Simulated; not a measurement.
# Simulated STM of Ta(100)-p(2x2)-C, bridge site, part 2 of 2

Wanted: filled- and empty-state images of Ta(100)-p(2x2)-C, bridge site.

Plane-wave DFT, PBEsol, built-in PAW (the session's first sound run).

So far, work function, upper face (eV): step 2 (relaxing the slab) 3.96.

## Step 3: Images and spectra (continued)

States from 0 to 1 eV. Table of planar mean of the window's density by height over the top atom:

| height over the top atom (Å) | planar mean of the window's density (e/Å³) |
| --- | --- |
| 1.50 | 0.0191 |
| 1.75 | 0.0133 |
| 2.00 | 0.00892 |
| 2.25 | 0.00583 |
| 2.50 | 0.00373 |
| 2.75 | 0.00235 |
| 3.00 | 0.00146 |
| 3.25 | 9.0e-4 |
| 3.50 | 5.6e-4 |
| 3.75 | 3.4e-4 |
| 4.00 | 2.1e-4 |
| 4.25 | 1.3e-4 |
| 4.50 | 7.7e-5 |
| 4.75 | 4.7e-5 |
| 5.00 | 2.8e-5 |
| 5.25 | 1.7e-5 |
| 5.50 | 1.0e-5 |
| 5.75 | 6.1e-6 |
| 6.00 | 3.7e-6 |
| 6.25 | 2.2e-6 |
| 6.50 | 1.3e-6 |
| 6.75 | 7.9e-7 |
| 7.00 | 4.7e-7 |
| 7.25 | 2.8e-7 |

Projected DOS per atom over height of the atomic layer and energy from the Fermi level. Layers: Ta4 Ta4 Ta4 Ta4 Ta4C from below.

Ten even steps from '_' (0.21 states/eV) to '@' (2.69 states/eV), each cell a mean:
```
..----::..
..::::::..
::..::..::
**::::..--
==..::..--
--__..__::
++__..__--
@@::::..--
**::..::--
==::::::==
++--------
++==++====
++++**++--
====----::
......::::
..--::--::
::--::::..
------::..
..::::::::
__........
______....
________..
```
Columns: height of the atomic layer (Å) from 8.5 to 14.9 (not evenly spaced); rows upwards: energy from the Fermi level (eV) from -4.97 to 3.43.

Band density in the ca plane at fractional y = 0.000, with atoms of Ta and C within 0.2 Å of it.

Values in units of 1e-2 Å⁻³, 10 rows by 16 columns, each cell a mean:
```
0.6 1.1 1.0 0.3 0.6 0.5 0.3 1.0 1.2 0.9 0.2 0.0 0.0 0.0 0.0 0.0
0.4 0.4 0.4 0.2 0.3 0.3 0.2 0.5 0.7 0.9 0.2 0.0 0.0 0.0 0.0 0.0
0.3 0.3 0.2 0.1 0.3 0.2 0.1 0.4 0.6 0.8 0.2 0.0 0.0 0.0 0.0 0.0
0.4 0.6 0.6 0.3 0.4 0.3 0.2 0.6 0.8 0.9 0.2 0.0 0.0 0.0 0.0 0.0
0.7 1.1 1.2 0.2 0.6 0.5 0.3 1.0 1.3 0.9 0.2 0.0 0.0 0.0 0.0 0.0
0.5 1.1 1.1 0.2 0.5 0.6 0.2 0.4 0.9 0.5 0.1 0.0 0.0 0.0 0.0 0.0
0.2 0.4 0.4 0.2 0.2 0.4 0.2 0.2 0.7 0.4 0.1 0.0 0.0 0.0 0.0 0.0
0.1 0.2 0.3 0.1 0.2 0.4 0.2 0.6 1.6 0.4 0.1 0.0 0.0 0.0 0.0 0.0
0.2 0.6 0.5 0.2 0.3 0.5 0.2 0.1 0.5 0.3 0.1 0.0 0.0 0.0 0.0 0.0
0.6 1.2 1.3 0.2 0.5 0.6 0.2 0.6 1.1 0.6 0.1 0.0 0.0 0.0 0.0 0.0
```
Columns run along c (16.0 Å, from fractional 0.27 to 0.90 of the cell), rows up along a (6.6 Å). Atoms in or near the plane, at fractional coordinates: Ta at (0.33, 0.00), Ta at (0.33, 0.50), Ta at (0.46, 0.00), Ta at (0.46, 0.50), Ta at (0.59, 0.95), Ta at (0.59, 0.55), C at (0.58, 0.25).

Band density in the ca plane at fractional y = 0.000, with atoms of Ta and C within 0.2 Å of it.

Values in units of 1e-2 Å⁻³, 10 rows by 16 columns, each cell a mean:
```
3.0 6.2 5.6 1.8 3.9 4.3 1.8 5.2 5.3 5.1 1.1 0.1 0.0 0.0 0.0 0.0
1.3 2.1 2.4 1.4 2.1 2.2 1.7 2.7 3.7 5.0 1.4 0.2 0.0 0.0 0.0 0.0
0.9 1.3 1.5 1.0 1.6 1.8 1.3 2.0 3.4 4.7 1.4 0.2 0.0 0.0 0.0 0.0
1.7 3.2 3.2 1.6 2.8 2.8 1.9 3.3 4.2 5.2 1.3 0.2 0.0 0.0 0.0 0.0
3.5 6.4 6.6 1.8 3.4 3.8 1.6 5.8 6.0 4.7 1.0 0.1 0.0 0.0 0.0 0.0
2.8 6.0 6.0 2.1 3.8 4.2 1.5 2.4 4.6 2.3 0.5 0.1 0.0 0.0 0.0 0.0
1.2 2.3 2.3 1.8 2.4 2.5 1.4 1.1 3.4 1.5 0.3 0.1 0.0 0.0 0.0 0.0
0.9 1.4 1.5 1.4 2.1 2.1 1.2 2.6 6.9 1.8 0.2 0.0 0.0 0.0 0.0 0.0
1.6 3.4 3.1 2.0 2.9 3.1 1.5 0.8 2.7 1.5 0.3 0.1 0.0 0.0 0.0 0.0
3.3 6.2 7.0 2.0 3.3 3.8 1.4 3.8 5.9 2.9 0.6 0.1 0.0 0.0 0.0 0.0
```
Columns run along c (16.0 Å, from fractional 0.27 to 0.90 of the cell), rows up along a (6.6 Å). Atoms in or near the plane, at fractional coordinates: Ta at (0.33, 0.00), Ta at (0.33, 0.50), Ta at (0.46, 0.00), Ta at (0.46, 0.50), Ta at (0.59, 0.95), Ta at (0.59, 0.55), C at (0.58, 0.25).

Band density in the ca plane at fractional y = 0.000, with atoms of Ta and C within 0.2 Å of it.

Values in Å⁻³, 10 rows by 16 columns, each cell a mean:
```
0.05 0.13 0.12 0.05 0.09 0.10 0.05 0.10 0.10 0.09 0.02 0.00 0.00 0.00 0.00 0.00
0.02 0.06 0.05 0.04 0.05 0.05 0.04 0.06 0.07 0.08 0.02 0.00 0.00 0.00 0.00 0.00
0.02 0.03 0.04 0.03 0.04 0.04 0.04 0.05 0.06 0.07 0.02 0.00 0.00 0.00 0.00 0.00
0.03 0.08 0.07 0.04 0.07 0.07 0.05 0.07 0.08 0.08 0.02 0.00 0.00 0.00 0.00 0.00
0.06 0.13 0.14 0.05 0.08 0.09 0.04 0.11 0.11 0.09 0.01 0.00 0.00 0.00 0.00 0.00
0.05 0.13 0.12 0.05 0.09 0.10 0.04 0.05 0.08 0.04 0.01 0.00 0.00 0.00 0.00 0.00
0.02 0.06 0.05 0.04 0.06 0.05 0.03 0.02 0.06 0.02 0.00 0.00 0.00 0.00 0.00 0.00
0.02 0.04 0.04 0.03 0.05 0.04 0.03 0.04 0.11 0.03 0.00 0.00 0.00 0.00 0.00 0.00
0.03 0.08 0.07 0.04 0.07 0.07 0.04 0.02 0.05 0.02 0.00 0.00 0.00 0.00 0.00 0.00
0.06 0.13 0.14 0.05 0.08 0.09 0.03 0.07 0.10 0.05 0.01 0.00 0.00 0.00 0.00 0.00
```
Columns run along c (16.0 Å, from fractional 0.27 to 0.90 of the cell), rows up along a (6.6 Å). Atoms in or near the plane, at fractional coordinates: Ta at (0.33, 0.00), Ta at (0.33, 0.50), Ta at (0.46, 0.00), Ta at (0.46, 0.50), Ta at (0.59, 0.95), Ta at (0.59, 0.55), C at (0.58, 0.25).

By hand: a state at energy E under a flat barrier decays with κ = 0.512 √(barrier in eV) Å⁻¹. For the window at +0.1 V the mean barrier is 3.97 − (+0.05) = 3.92 eV, so κ = 1.01 Å⁻¹ for states at the zone centre; the fit gives 1.01 Å⁻¹. The two agree.

Over the biases and setpoints the corrugation runs from 0.43 to 1.5 Å.

## Step 4: Varying the input

A run with a changed input: it repeats the earlier run that gave the images with kpoints.mp_grid.grid from [10, 10, 1] to [3, 3, 1]; its output block differs too.

The input, input.yaml:

```yaml
crystal:
  lattice:
    - [6.62, 0.0, 0.0]
    - [0.0, 6.62, 0.0]
    - [0.0, 0.0, 25.505375029]
  atoms:
    - { symbol: Ta, position: [0.0, 0.0, 0.3332630863] }
    - { symbol: Ta, position: [0.0, 0.5, 0.3332630863] }
    - { symbol: Ta, position: [0.5, 0.0, 0.3332630863] }
    - { symbol: Ta, position: [0.5, 0.5, 0.3332630863] }
    - { symbol: Ta, position: [0.25, 0.25, 0.3981513696] }
    - { symbol: Ta, position: [0.25, 0.75, 0.3981513696] }
    - { symbol: Ta, position: [0.75, 0.25, 0.3981513696] }
    - { symbol: Ta, position: [0.75, 0.75, 0.3981513696] }
    - { symbol: Ta, position: [-0.0001138607, 0.0, 0.4608913038] }
    - { symbol: Ta, position: [0.0014921352, 0.5, 0.4610075803] }
    - { symbol: Ta, position: [0.5001138607, 0.0, 0.4608913038] }
    - { symbol: Ta, position: [0.4985078648, 0.5, 0.4610075803] }
    - { symbol: Ta, position: [0.25, 0.2446747011, 0.5286989962] }
    - { symbol: Ta, position: [0.25, 0.7553252989, 0.5286989962] }
    - { symbol: Ta, position: [0.75, 0.2526252362, 0.5252708656] }
    - { symbol: Ta, position: [0.75, 0.7473747638, 0.5252708656] }
    - { symbol: Ta, position: [-0.0451456141, 0.0, 0.5929199832] }
    - { symbol: Ta, position: [-0.003607296, 0.5, 0.5796544993] }
    - { symbol: Ta, position: [0.5451456141, 0.0, 0.5929199832] }
    - { symbol: Ta, position: [0.503607296, 0.5, 0.5796544993] }
    - { symbol: C, position: [0.25, 0.0, 0.5845676136] }
kpoints:
  mp_grid: { grid: [3, 3, 1] }
hamiltonian:
  xc: pbesol
scf:
  occupations: { method: fermi_dirac, width: 0.05 }
  convergence: { dr2_threshold: 1.0e-09 }
  n_extra_bands: 39
efield:
  axis: 3
  dipole_correction: true
  ramp_position: 0.97
  ramp_width: 0.06
output:
  band_densities: [{ e_range: [-0.5, 0] }, { e_range: [0, 0.5] }]
  write_potential: true
  write_density: true
  volumetric_format: npy
```

The run is started by

```bash
dft run input.yaml --threads 4 --pin off --max-ram 6144MiB --backend cpu --events-out ev --progress --plain --runs-dir out
```

Elapsed: 51 s, on 4 threads of Arm Neoverse V1, shared host; peak memory 3.3 GiB; 2.9 min of CPU time.

| quantity | this run | earlier run | difference |
| --- | --- | --- | --- |
| work function, upper face (eV) | 3.981 | 3.972 | 0.0092 |
| work function, lower face (eV) | 4.091 | 4.077 | 0.014 |
| dipole along the normal (e·Å) | 0.02662 | 0.02551 | 0.0011 |
| decay constant at -0.5 V (Å⁻¹) | 1.014 | 1.017 | -0.0032 |
| corrugation at -0.5 V, setpoint from 2.5 Å (Å) | 1.158 | 1.191 | -0.033 |
| decay constant at +0.5 V (Å⁻¹) | 0.9968 | 1.003 | -0.0065 |
| corrugation at +0.5 V, setpoint from 2.5 Å (Å) | 1.527 | 1.478 | 0.048 |

What moves beyond 0.01 in its unit (for the dipole 0.5 % and 5e-5 e·Å, for corrugations under 0.1 Å a tenth of their size): dipole along the normal (+0.00111 e·Å), corrugation at +0.5 V, setpoint from 2.5 Å (+0.0485 Å), corrugation at -0.5 V, setpoint from 2.5 Å (-0.033 Å) and work function, lower face (+0.0138 eV).

The change shows in the results, which are not taken further.

## Step 5: Varying the input

Another changed input: it repeats the earlier run that gave the images with scf.occupations.method from fermi_dirac to gaussian and scf.occupations.width from 0.05 to 0.025; its output block differs too.

Changes to input.yaml since step 4:

```diff
@@ -28,3 +28,3 @@
 kpoints:
-  mp_grid: { grid: [3, 3, 1] }
+  mp_grid: { grid: [10, 10, 1] }
 hamiltonian:
@@ -32,3 +32,3 @@
 scf:
-  occupations: { method: fermi_dirac, width: 0.05 }
+  occupations: { method: gaussian, width: 0.025 }
   convergence: { dr2_threshold: 1.0e-09 }
```

Wall time 6.3 min (4 threads); peak memory 5.6 GiB.

This step gave:

```yaml
energy_at_zero_smearing: -196360.3676 eV
work_function_lower_face: 4.110 eV
dipole_along_the_normal: 0.03354 e·Å
step_between_the_vacuum_levels: -0.1385 eV
```

Tip height over the top atom over a1 and a2. Constant current at the density 1.598e-03 e/Å^3, sample bias -0.5 V.

Ten even steps from '0' (1.83 Å) to '9' (3.01 Å):
```
76543223456788999999988
76543222356788999999987
76432112345678899998887
65421001235667888888776
54321000234566777777765
44321000123455666666655
43321111223444555555544
43322222233344444444444
43333222333444333333344
44333333334443333333334
44433333344443333333334
44433333344443333333334
44433333334443333333334
43333333333443333333334
43332222333344443344444
43322111233444444444444
43321001223445555555554
54321000134556667776665
55321001234567778887776
65432111345677888888877
76532222346778899999887
76543223456788999999988
76543323456788999999988
```
Columns: a1 from 0 to 0.978; rows upwards: a2 from 0 to 0.978.

Tip height over the top atom over a1 and a2. Constant current at the density 2.384e-03 e/Å^3, sample bias +0.5 V.

Ten even steps from '_' (1.64 Å) to '@' (3.09 Å):
```
##**==--::....::--==++##%%%%@@@@@@@@@@@@@@%%##
##**==--::......::==++**##%%@@@@@@@@@@@@@@%%##
**++==--..____..::==++**##%%%%@@@@@@@@@@%%%%##
**++==--..____..::==++**####%%%%%%%%%%%%%%##**
++++==::..____..::--==++**################****
++==--::..____..::--==++++********##********++
====--::::......::--====++++++++++++++++++++++
====----::::..::::--==========================
====----::::::::----==========================
====------::::::----========------------======
====------::::--------====----------------====
====------::::--------====----------------====
====------::::--------======--------------====
====----::::::::----==========----------======
====----::::::::----==========================
====----::....::::--====++++++++++++++++++++==
++==--::........::--==++++++**************++++
++====::..____..::--==++****############******
**++==::..____..::--++****####%%%%%%%%%%####**
**++==--..____..::==++**##%%%%%%@@@@@@%%%%####
##++==--....__..::==++**##%%%%@@@@@@@@@@%%%%##
##**==--::......--==++##%%%%@@@@@@@@@@@@@@%%##
##**==--::....::--==++##%%%%@@@@@@@@@@@@@@%%##
```
Columns: a1 from 0 to 0.978; rows upwards: a2 from 0 to 0.978.

| quantity | this run | earlier run | difference |
| --- | --- | --- | --- |
| work function, upper face (eV) | 3.972 | 3.972 | -1.2e-5 |
| work function, lower face (eV) | 4.110 | 4.077 | 0.033 |
| dipole along the normal (e·Å) | 0.03354 | 0.02551 | 0.0080 |
| decay constant at -0.5 V (Å⁻¹) | 1.017 | 1.017 | 4.8e-4 |
| corrugation at -0.5 V, setpoint from 2.5 Å (Å) | 1.190 | 1.191 | -4.2e-4 |
| decay constant at +0.5 V (Å⁻¹) | 1.003 | 1.003 | 1.3e-4 |
| corrugation at +0.5 V, setpoint from 2.5 Å (Å) | 1.474 | 1.478 | -0.0046 |

What moves beyond 0.01 in its unit (for the dipole 0.5 % and 5e-5 e·Å, for corrugations under 0.1 Å a tenth of their size): dipole along the normal (+0.00803 e·Å) and work function, lower face (+0.0332 eV).

## Step 6: What came out

| Property | Result |
| --- | --- |
| work function | 3.97 eV |
| filled states, sample bias -0.1 V, setpoint the mean density at 2.5 Å | corrugation 0.98 Å, highest 1.3 Å off the nearest upper atom (Ta) |
| filled states, sample bias -0.1 V, setpoint the mean density at 4 Å | corrugation 0.45 Å, highest 1.3 Å off the nearest upper atom (Ta) |
| filled states, sample bias -0.5 V, setpoint the mean density at 2.5 Å | corrugation 1.2 Å, highest 1.3 Å off the nearest upper atom (Ta) |
| filled states, sample bias -0.5 V, setpoint the mean density at 4 Å | corrugation 0.58 Å, highest 1.3 Å off the nearest upper atom (Ta) |
| filled states, sample bias -1 V, setpoint the mean density at 2.5 Å | corrugation 1.2 Å, highest 1.3 Å off the nearest upper atom (Ta) |
| filled states, sample bias -1 V, setpoint the mean density at 4 Å | corrugation 0.63 Å, highest 1.3 Å off the nearest upper atom (Ta) |
| empty states, sample bias +0.1 V, setpoint the mean density at 2.5 Å | corrugation 0.79 Å, highest 1.3 Å off the nearest upper atom (Ta) |
| empty states, sample bias +0.1 V, setpoint the mean density at 4 Å | corrugation 0.43 Å, highest 1.3 Å off the nearest upper atom (Ta) |
| empty states, sample bias +0.5 V, setpoint the mean density at 2.5 Å | corrugation 1.5 Å, highest 1.3 Å off the nearest upper atom (Ta) |
| empty states, sample bias +0.5 V, setpoint the mean density at 4 Å | corrugation 0.77 Å, highest 1.3 Å off the nearest upper atom (Ta) |
| empty states, sample bias +1 V, setpoint the mean density at 2.5 Å | corrugation 1.1 Å, highest 1.3 Å off the nearest upper atom (Ta) |
| empty states, sample bias +1 V, setpoint the mean density at 4 Å | corrugation 0.56 Å, highest 1.3 Å off the nearest upper atom (Ta) |

The bright spots lie over a site between the upper atoms in the filled states and over a site between the upper atoms in the empty states, with corrugations from 0.43 to 1.5 Å. Atoms moved by up to 2.1 Å in the relaxation, so the end structure is to be read from its coordinates and not from the name. Between 3 and 5 Å the density falls as exp(−2κz) with κ from 0.99 to 1.04 Å⁻¹, so the current drops by a factor of 7.2 to 8.0 per ångström. Windows of 0.1 eV or less hold few states of the mesh, so their images are sensitive to sampling. The Tersoff-Hamann model takes an s-wave tip and leaves out forces between tip and sample. Images nearer than 3 Å are at the edge of what it can describe. The in-plane cell was held at the value typed in, not relaxed. Spin-orbit coupling is left out, which matters for the bands of elements this heavy.

[Logs are printed without paths, hosts, clocks, repeated set-up lines and the standing remarks that a program may print on its own settings, such as how far it seeks lower states.]

[Hosts, paths, dates, database ids (printed as entryN), source tags and the programs' standing remarks are cut or masked in the printed files.]
